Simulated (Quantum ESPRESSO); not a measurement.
**TiClO: parallel and opposed starts**

Does TiClO prefer parallel or opposed moments?

Calculated with Quantum ESPRESSO 7.5; PBEsol with U = 3 eV on Ti d (ortho-atomic projectors); plane waves with GBRV 1.5 PBEsol potentials, no spin-orbit coupling.

The database entry behind the starting cell differs from later determinations by our own check (old inner coordinates), so it need not match the best structure at ambient conditions.

**1. Starting point**

It takes space group Pmmn (No. 59, orthorhombic). Conventional cell: a = 3.380 Å, b = 3.790 Å, c = 8.030 Å, α = 90.00°, β = 90.00°, γ = 90.00°. Nearest to Ti lie 4 O at 1.95 to 2.26 Å and 2 Cl at 2.32 Å. Nearest to Cl lie 2 Ti at 2.32 Å. O has 4 Ti at 1.95 to 2.26 Å nearest. Farther neighbours and most contacts between anions are not listed.

Coordinates:

```cif
data_structure
_symmetry_space_group_name_H-M 'P 1'
_symmetry_Int_Tables_number 1
_cell_length_a 3.3800
_cell_length_b 3.7900
_cell_length_c 8.0300
_cell_angle_alpha 90.000
_cell_angle_beta 90.000
_cell_angle_gamma 90.000
_cell_volume 102.87
loop_
_atom_site_label
_atom_site_type_symbol
_atom_site_fract_x
_atom_site_fract_y
_atom_site_fract_z
_atom_site_occupancy
Ti1 Ti 0.00000 0.50000 0.12200 1
Ti2 Ti 0.50000 0.00000 0.87800 1
Cl3 Cl 0.50000 0.50000 0.32000 1
Cl4 Cl 0.00000 0.00000 0.68000 1
O5 O 0.50000 0.50000 0.93500 1
O6 O 0.00000 0.00000 0.06500 1
```

The cell comes from the Crystallography Open Database.

**2. Run 1 (ferro ++)**

The signs are those of the starting moments on the seeded atoms, the atoms that are given a moment.

pw.in

```
&CONTROL
  calculation = 'scf'
  prefix = 'pwscf'
  outdir = './tmp'
  pseudo_dir = './pseudo'
  disk_io = 'nowf'
/
&SYSTEM
  ibrav = 0
  celldm(1) = 8
  nat = 6
  ntyp = 3
  ecutwfc = 40
  ecutrho = 280
  nbnd = 36
  occupations = 'smearing'
  smearing = 'fd'
  degauss = 0.00734986
  nspin = 2
  starting_magnetization(1) = 0.0833
  starting_magnetization(2) = 0
  starting_magnetization(3) = 0
/
&ELECTRONS
  conv_thr = 1.2d-08
  electron_maxstep = 150
  mixing_beta = 0.3
/
ATOMIC_SPECIES
Ti     47.8670 ti_pbesol_v1.4.uspp.F.UPF
Cl     35.4500 cl_pbesol_v1.4.uspp.F.UPF
O      15.9990 o_pbesol_v1.2.uspp.F.UPF
CELL_PARAMETERS alat
   0.7984092876544    0.0000000000000    0.0000000000000
   0.0000000000000    0.8952577515415    0.0000000000000
   0.0000000000000    0.0000000000000    1.8968125975931
ATOMIC_POSITIONS crystal
Ti      0.0000000000    0.5000000000    0.1220000000
Ti      0.5000000000    0.0000000000    0.8780000000
Cl      0.5000000000    0.5000000000    0.3200000000
Cl      0.0000000000    0.0000000000    0.6800000000
O       0.5000000000    0.5000000000    0.9350000000
O       0.0000000000    0.0000000000    0.0650000000
K_POINTS automatic
8 6 4 0 0 0
HUBBARD {ortho-atomic}
U Ti-3d 3.0000
```

Started as:

```sh
OMP_NUM_THREADS=1 mpirun -n 4 pw.x -nk 4 -in pw.in > pw.out
```

The program printed:

```text
Program PWSCF v.7.5 starts

     Message from routine setup:
     using ibrav=0 with symmetry is DISCOURAGED, use correct ibrav instead

     K-points division:     npool     =       4
     Subspace diagonalization in iterative solution of the eigenvalue problem:

     G-vector sticks info
     --------------------
     sticks:   dense  smooth     PW     G-vecs:    dense   smooth      PW
     Sum        1013     589    177                54829    23761    4033

     Using Slab Decomposition

     bravais-lattice index     =            0
     lattice parameter (alat)  =       8.0000  a.u.
     unit-cell volume          =     694.1735 (a.u.)^3
     number of atoms/cell      =            6
     number of atomic types    =            3
     number of electrons       =        50.00
     number of Kohn-Sham states=           36
     kinetic-energy cutoff     =      40.0000  Ry
     charge density cutoff     =     280.0000  Ry
     scf convergence threshold =      1.2E-08
     mixing beta               =       0.3000
     number of iterations used =            8  plain     mixing
     Exchange-correlation= SLA  PW   PSX  PSC
                           (   1   4  10   8   0   0   0)
     Hubbard projectors: ortho-atomic
     Hubbard parameters of DFT+U (Dudarev formulation) in eV:
     U(Ti-3d) =  3.0000

     Internal variables: lda_plus_u =T, lda_plus_u_kind = 0

     Internal variables: orbital_resolved =F, hub_pot_fix =F, apply_U = F

     celldm(1)=   8.000000  celldm(2)=   0.000000  celldm(3)=   0.000000
     celldm(4)=   0.000000  celldm(5)=   0.000000  celldm(6)=   0.000000

     crystal axes: (cart. coord. in units of alat)
               a(1) = (   0.798409   0.000000   0.000000 )
               a(2) = (   0.000000   0.895258   0.000000 )
               a(3) = (   0.000000   0.000000   1.896813 )

     reciprocal axes: (cart. coord. in units 2 pi/alat)
               b(1) = (  1.252490  0.000000  0.000000 )
               b(2) = (  0.000000  1.116997  0.000000 )
               b(3) = (  0.000000  0.000000  0.527200 )

     PseudoPot. # 1 for Ti read from file:
     ti_pbesol_v1.4.uspp.F.UPF
     Pseudo is Ultrasoft + core correction, Zval = 12.0
     Generated by new atomic code, or converted to UPF format
     Using radial grid of  851 points,  6 beta functions with:
                l(1) =   0
                l(2) =   0
                l(3) =   1
                l(4) =   1
                l(5) =   2
                l(6) =   2
     Q(r) pseudized with  6 coefficients,  rinner =    1.000   1.000   1.000
                                                       1.000   1.000

     PseudoPot. # 2 for Cl read from file:
     cl_pbesol_v1.4.uspp.F.UPF
     Pseudo is Ultrasoft + core correction, Zval =  7.0
     Generated by new atomic code, or converted to UPF format
     Using radial grid of  909 points,  6 beta functions with:
                l(1) =   0
                l(2) =   0
                l(3) =   1
                l(4) =   1
                l(5) =   2
                l(6) =   2
     Q(r) pseudized with  8 coefficients,  rinner =    1.300   1.300   1.300
                                                       1.300   1.300

     PseudoPot. # 3 for O  read from file:
     o_pbesol_v1.2.uspp.F.UPF
     Pseudo is Ultrasoft + core correction, Zval =  6.0
     Generated by new atomic code, or converted to UPF format
     Using radial grid of  737 points,  5 beta functions with:
                l(1) =   0
                l(2) =   0
                l(3) =   1
                l(4) =   1
                l(5) =   2
     Q(r) pseudized with  8 coefficients,  rinner =    0.900   0.900   0.900
                                                       0.900   0.900

     atomic species   valence    mass     pseudopotential
     Ti               12.00    47.86700     Ti( 1.00)
     Cl                7.00    35.45000     Cl( 1.00)
     O                 6.00    15.99900     O ( 1.00)

     Starting magnetic structure
     atomic species   magnetization
     Ti              0.083
     Cl              0.000
     O               0.000

      8 Sym. Ops., with inversion, found ( 4 have fractional translation)

   Cartesian axes

     site n.     atom                  positions (alat units)
         1        Ti     tau(   1) = (   0.0000000   0.4476289   0.2314111  )
         2        Ti     tau(   2) = (   0.3992046   0.0000000   1.6654015  )
         3        Cl     tau(   3) = (   0.3992046   0.4476289   0.6069800  )
         4        Cl     tau(   4) = (   0.0000000   0.0000000   1.2898326  )
         5        O      tau(   5) = (   0.3992046   0.4476289   1.7735198  )
         6        O      tau(   6) = (   0.0000000   0.0000000   0.1232928  )

     number of k points=    60  Fermi-Dirac smearing, width (Ry)=  0.0073
                       cart. coord. in units 2pi/alat
        k(    1) = (   0.0000000   0.0000000   0.0000000), wk =   0.0052083
        k(    2) = (   0.0000000   0.0000000   0.1318001), wk =   0.0104167
        k(    3) = (   0.0000000   0.0000000  -0.2636001), wk =   0.0052083
        k(    4) = (   0.0000000   0.1861661   0.0000000), wk =   0.0104167
        k(    5) = (   0.0000000   0.1861661   0.1318001), wk =   0.0208333
        [... 55 further k-points ...]

     Dense  grid:    54829 G-vectors     FFT dimensions: (  36,  40,  81)

     Smooth grid:    23761 G-vectors     FFT dimensions: (  30,  30,  64)

     Check: negative core charge=   -0.000004
     Generating pointlists ...
     new r_m :   0.1900 (alat units)  1.5197 (a.u.) for type    1
     new r_m :   0.2261 (alat units)  1.8087 (a.u.) for type    2
     new r_m :   0.1900 (alat units)  1.5197 (a.u.) for type    3

     Initial potential from superposition of free atoms

     starting charge      47.9999, renormalised to      50.0000

     negative rho (up, down):  1.690E-02 1.675E-02

     STARTING HUBBARD OCCUPATIONS:

     =================== HUBBARD OCCUPATIONS ===================
     ------------------------ ATOM    1 ------------------------
     Tr[ns(  1)] (up, down, total) =   1.00000  0.00000  1.00000
     Atomic magnetic moment for atom   1 =   1.00000
     [... lines left out ...]
     ------------------------ ATOM    2 ------------------------
     Tr[ns(  2)] (up, down, total) =   1.00000  0.00000  1.00000
     Atomic magnetic moment for atom   2 =   1.00000
     [... lines left out ...]
     Number of occupied Hubbard levels =    2.0000

     Atomic wfc used for Hubbard projectors are orthogonalized

     Starting wfcs are   36 randomized atomic wfcs

     Self-consistent Calculation

     iteration #  1     ecut=    40.00 Ry     beta= 0.30
     Davidson diagonalization with overlap
     ethr =  1.00E-02,  avg # of iterations =  5.3

     =================== HUBBARD OCCUPATIONS ===================
     ------------------------ ATOM    1 ------------------------
     Tr[ns(  1)] (up, down, total) =   1.53810  0.53344  2.07154
     Atomic magnetic moment for atom   1 =   1.00467
     [... lines left out ...]
     ------------------------ ATOM    2 ------------------------
     Tr[ns(  2)] (up, down, total) =   1.53810  0.53344  2.07154
     Atomic magnetic moment for atom   2 =   1.00467
     [... lines left out ...]
     Number of occupied Hubbard levels =    4.1431

     negative rho (up, down):  1.620E-02 1.644E-02

     total energy              =    -369.30053108 Ry
     estimated scf accuracy    <       1.01144971 Ry

     total magnetization       =     1.98 Bohr mag/cell
     absolute magnetization    =     2.13 Bohr mag/cell

     iteration #  2     ecut=    40.00 Ry     beta= 0.30
     Davidson diagonalization with overlap
     ethr =  2.02E-03,  avg # of iterations =  2.7

     negative rho (up, down):  1.594E-02 1.641E-02

     total energy              =    -369.54139748 Ry
     estimated scf accuracy    <       0.12065618 Ry

     total magnetization       =     2.00 Bohr mag/cell
     absolute magnetization    =     2.18 Bohr mag/cell

     iteration #  3     ecut=    40.00 Ry     beta= 0.30
     Davidson diagonalization with overlap
     ethr =  2.41E-04,  avg # of iterations =  2.8

     negative rho (up, down):  1.556E-02 1.638E-02

     total energy              =    -369.56422112 Ry
     estimated scf accuracy    <       0.05105194 Ry

     total magnetization       =     2.00 Bohr mag/cell
     absolute magnetization    =     2.20 Bohr mag/cell

     [... further iterations left out ...]

     iteration # 11     ecut=    40.00 Ry     beta= 0.30
     Davidson diagonalization with overlap
     ethr =  1.01E-08,  avg # of iterations =  2.6

     negative rho (up, down):  1.494E-02 1.631E-02

     total energy              =    -369.61314781 Ry
     estimated scf accuracy    <       0.00000262 Ry

     total magnetization       =     2.00 Bohr mag/cell
     absolute magnetization    =     2.15 Bohr mag/cell

     iteration # 12     ecut=    40.00 Ry     beta= 0.30
     Davidson diagonalization with overlap
     ethr =  5.23E-09,  avg # of iterations =  2.0

     negative rho (up, down):  1.494E-02 1.631E-02

     total energy              =    -369.61314936 Ry
     estimated scf accuracy    <       0.00000029 Ry

     total magnetization       =     2.00 Bohr mag/cell
     absolute magnetization    =     2.15 Bohr mag/cell

     iteration # 13     ecut=    40.00 Ry     beta= 0.30
     Davidson diagonalization with overlap
     ethr =  5.75E-10,  avg # of iterations =  4.0

     negative rho (up, down):  1.494E-02 1.631E-02

     total energy              =    -369.61314957 Ry
     estimated scf accuracy    <       0.00000005 Ry

     total magnetization       =     2.00 Bohr mag/cell
     absolute magnetization    =     2.15 Bohr mag/cell

     iteration # 14     ecut=    40.00 Ry     beta= 0.30
     Davidson diagonalization with overlap
     ethr =  9.41E-11,  avg # of iterations =  2.0

     negative rho (up, down):  1.494E-02 1.631E-02

     Magnetic moment per site  (integrated on atomic sphere of radius R)
     atom   1 (R=0.190)  charge=  8.5820  magn=  0.6823
     atom   2 (R=0.190)  charge=  8.5820  magn=  0.6823
     atom   3 (R=0.226)  charge=  5.0738  magn=  0.0039
     atom   4 (R=0.226)  charge=  5.0738  magn=  0.0039
     atom   5 (R=0.190)  charge=  5.4197  magn= -0.0176
     atom   6 (R=0.190)  charge=  5.4197  magn= -0.0176

     End of self-consistent calculation

     =================== HUBBARD OCCUPATIONS ===================
     ------------------------ ATOM    1 ------------------------
     Tr[ns(  1)] (up, down, total) =   1.57765  0.57871  2.15636
     Atomic magnetic moment for atom   1 =   0.99894
     [... lines left out ...]
     ------------------------ ATOM    2 ------------------------
     Tr[ns(  2)] (up, down, total) =   1.57765  0.57871  2.15636
     Atomic magnetic moment for atom   2 =   0.99894
     [... lines left out ...]
     Number of occupied Hubbard levels =    4.3127

     Number of k-points >= 100: set verbosity='high' to print the bands.

     the Fermi energy is     7.6584 ev

!    total energy              =    -369.61314969 Ry
     estimated scf accuracy    <          9.9E-09 Ry
     smearing contrib. (-TS)   =      -0.00000691 Ry
     internal energy E=F+TS    =    -369.61314277 Ry

     The total energy is F=E-TS. E is the sum of the following terms:
     one-electron contribution =    -303.07420132 Ry
     hartree contribution      =     168.82242736 Ry
     xc contribution           =     -69.10583990 Ry
     ewald contribution        =    -166.48226139 Ry
     Hubbard energy            =       0.22673247 Ry

     total magnetization       =     2.00 Bohr mag/cell
     absolute magnetization    =     2.15 Bohr mag/cell

     convergence has been achieved in  14 iterations

=------------------------------------------------------------------------------=
   JOB DONE.
=------------------------------------------------------------------------------=
```

Wall time 77 s (4 MPI ranks of Arm Neoverse V2, shared host); peak memory 0.69 GiB; 5.1 min of CPU time.

Spin moment in the atom's sphere by atom:

| atom | spin moment in the atom's sphere (μB) |
| --- | --- |
| Ti1 | 0.682 |
| Ti2 | 0.682 |
| Cl3 | 0.004 |
| Cl4 | 0.004 |
| O5 | -0.018 |
| O6 | -0.018 |

Numbers from this step:

```yaml
smearing_term_ts: 9.40e-5 eV
magnetization: 2 μB
absolute_magnetization: 2.146 μB
final_state: ferromagnetic
```

[end of part 1 of 3]

[Logs and program files are shortened in this print: banners, set-up blocks, solver, clock and traceback lines can be left out without a mark of their own.]

[Logs are printed without paths, hosts, clocks, repeated set-up lines and the standing remarks that a program may print on its own settings, such as how far it seeks lower states.]

[Hosts, paths, dates, database ids (printed as entryN), source tags and the programs' standing remarks are cut or masked in the printed files.]

[Where a cell is said to come from a database of computed structures, the database is the Materials Project.]
